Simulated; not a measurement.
# The potential step between two gates: puckered SnTe bilayer, AB

Two oppositely charged gates put a neutral stack in a displacement field D. The voltage between them is D/ε₀ times an electrical distance, shorter than the real one because the stack screens.

**Method.** Plane waves with PAW datasets (the program's set soft_2), PBE-D3(BJ); isolated slab, charged sheets 5 Å from the outer atoms behind model barriers, atoms held. Voltages count from the uncharged case.

```
  run  D/ε₀ (V/nm)  step in an electron's potential, upper less lower gate (eV)
run 1       −1.810                                                       −1.386
run 2        0.000                                                        0.000
run 3        0.905                                                        0.693
run 4        1.810                                                        1.386
run 5        2.714                                                        2.078
run 6        3.619                                                            ?
```

**Question.** What value belongs in the row marked “?”, and how far can the other rows tell?

A least-squares line through the 5 rows shown has slope 0.7657 and intercept 0.0000; no row lies more than 0.001 eV off it. The size of the slope, 0.766 nm, is the electrical distance; the sheets are 1.920 nm apart, and screening reaches beyond the outer atoms. At 3.619 it gives 0.7657 × 3.619 + 0.0000 = 2.771 eV, beyond the rows fitted. Rounding and scatter of the rows alone allow about ±0.001 eV there.

The run itself gives 2.770 eV: a miss of −0.001 eV, or 0.0 % of the value. Screening stays linear to within 1 % over this range.

Caveats: The gates are model sheets, not atoms. Spin-orbit coupling is left out, which changes the bands of elements this heavy.

Wall times in the study that this comes from, which may hold more runs than are used here (PBE-D3(BJ), SnTe, 8 atoms, cutoff 420 eV), all on 4 threads of Arm Neoverse V1, shared host:

| run | k-mesh | runs | wall time |
| --- | --- | --- | --- |
| cell relaxation | 8×8×1 | 1 | 12 min |
| SCF, bands and DOS | 16×16×1 | 3 | 7.3 to 8.1 min each |
| SCF and bands | 16×16×1 | 3 | 7.7 to 8.2 min each |

[Logs are printed without paths, hosts, clocks, repeated set-up lines and the standing remarks that a program may print on its own settings, such as how far it seeks lower states.]
